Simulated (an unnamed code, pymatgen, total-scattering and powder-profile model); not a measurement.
# CoBiS3 from bulk to particle

Space group P4mm (no. 99), a = 4.2895 Å, c = 5.5827 Å.

```
site  atom    x    y       z
  1a    Bi    0    0  0.0282
  1b    Co  1/2  1/2  0.5954
  2c     S    0  1/2  0.7108
  1b     S  1/2  1/2  0.2063
```

A made-up structure: cell and coordinates come from a PBE relaxation of a made-up starting structure.

The strongest bulk X-ray lines for comparison, Q = 2π/d in Å⁻¹: 1.125 (001), 1.465 (100), 1.847 (101), 2.072 (110), 2.251 (002), 2.357 (111), 2.686 (102), 2.930 (200), 3.059 (112), 3.463 (211), 3.680 (103), 3.694 (202), 3.974 (212), 4.704 (213).

Particles are cut from the crystal about its first atom and not relaxed, so they need not be stoichiometric, and a nominal size takes in whole layers of atoms alone. The x-ray intensity is calculated by the Debye equation, I(Q) = Σ fi fj sin(Qr)/(Qr), with B = 0.49 Å², in vacuum. Maxima above Q = 0.8 Å⁻¹ and a tenth of the highest that stand out by 2 % of it or more (shoulders and weak bumps aren't listed), 20 at most, are given as Q in Å⁻¹ (height with the highest as 100, FWHM above the lower neighbouring dip in Å⁻¹, a dash where overlap or the end of the range hides it). Those well below the first Bragg line are fringes of the particle's shape; in small particles that line itself broadens and may shift down.

A rod (diameter 6 Å, length along c 24 Å), Bi5Co0S16, 21 atoms:

1.25 (100, 0.35), 2.57 (89, -), 3.44 (76, -), 4.64 (59, -), 5.82 (44, -).

A rod (diameter 9.6 Å, length along c 38.4 Å), Bi35Co28S112, 175 atoms:

0.93 (37, -), 1.14 (82, 0.15), 1.78 (100, -), 2.27 (88, 0.13), 2.51 (76, -), 3.12 (78, -), 3.68 (71, -), 4.68 (61, 0.48), 5.45 (43, -), 6.37 (40, -), 7.39 (33, -).

A rod (diameter 12 Å, length along c 48 Å), Bi45Co32S132, 209 atoms:

1.15 (92, 0.12), 1.79 (100, -), 2.27 (92, 0.11), 2.51 (74, -), 3.11 (78, -), 3.36 (69, -), 3.68 (71, -), 4.68 (62, 0.47), 5.45 (43, -), 6.37 (40, -), 7.40 (33, -), 9.12 (24, -).

Another particle, a sphere, gives: 1.13 (52, 0.27), 1.87 (100, -), 2.96 (69, -), 3.55 (58, -), 4.66 (54, 0.39), 5.40 (35, -), 6.31 (34, -), 7.41 (27, -).

Q (Å⁻¹), I per atom and a bar:
```
     0.50        803 ###########
     0.69        725 ##########
     0.88        477 ####
     1.07        839 ############
     1.26        629 ########
     1.48        451 ####
     1.68       1210 ####################
     1.87       1721 ##############################
     2.06       1356 #######################
     2.25       1040 ################
     2.44        872 #############
     2.63        784 ###########
     2.82       1067 #################
     3.01       1171 ###################
     3.20        960 ##############
     3.42        940 ##############
     3.61        975 ###############
     3.80        751 ##########
     3.99        639 ########
     4.19        564 ######
     4.38        588 #######
     4.57        872 #############
     4.76        867 ############
     4.95        627 ########
     5.14        553 ######
     5.36        596 #######
     5.55        569 ######
     5.74        498 #####
     5.93        493 #####
     6.12        542 ######
     6.31        580 #######
     6.51        518 #####
     6.70        440 ####
     6.89        422 ###
     7.08        403 ###
     7.30        445 ####
     7.49        454 ####
     7.68        386 ###
     7.87        364 ##
     8.06        363 ##
     8.25        335 ##
     8.44        335 ##
     8.63        334 ##
     8.82        313 #
     9.02        316 #
     9.24        319 #
     9.43        301 #
     9.62        273 
     9.81        258 
    10.00        264
```

**Question.** How large is it?

Scherrer's relation in Q reads D ≈ 2π × 0.9/ΔQ. The narrowest strong maximum with a readable width, at 1.13 Å⁻¹ with ΔQ = 0.27 Å⁻¹, gives 21 Å. That is rough: merged lines widen a maximum, a width read above overlapping tails runs narrow, and for a sphere the mean column length is 3/4 of the diameter; in other shapes each line measures the size along its own normal. The particle was a sphere (diameter 16 Å), Bi19Co24S64, 107 atoms.

Small-angle scattering of one of these particles (intensity per atom):

```
Q (Å⁻¹)         I
  0.020  1.67e+05
  0.024  1.65e+05
  0.029  1.63e+05
  0.036   1.6e+05
  0.043  1.56e+05
  0.053   1.5e+05
  0.064  1.41e+05
  0.078   1.3e+05
  0.094  1.15e+05
  0.115  9.76e+04
  0.139  7.88e+04
  0.169  6.08e+04
  0.205  4.58e+04
  0.249  3.37e+04
  0.303  2.27e+04
  0.367  1.31e+04
  0.446   6.4e+03
  0.542     2e+03
  0.658       311
  0.798       318
  0.969       540
  1.177   1.1e+03
  1.429       772
```

Q: What does the Guinier range give?

ln I against Q² below Q Rg ≈ 1.1 gives Rg = 11.5 Å (from the coordinates, 11.8 Å). It is the rod (diameter 9.6 Å, length along c 38.4 Å).

Wall times in the study that this comes from, which may hold more runs than are used here (CoBiS3), all on 4 threads of Arm Neoverse V1, shared host:

| program | run | level | atoms | k-mesh | cutoff | wall time |
| --- | --- | --- | --- | --- | --- | --- |
| pymatgen | X-ray powder pattern | – | – | – | – | 1.4 s |
| unnamed code | cell relaxation | PBE, spin-polarised | 5 | 6×6×6 | 420 eV | 2 min |

[Logs are printed without paths, hosts, clocks, repeated set-up lines and the standing remarks that a program may print on its own settings, such as how far it seeks lower states.]

[A formula made up here can match a known compound.]
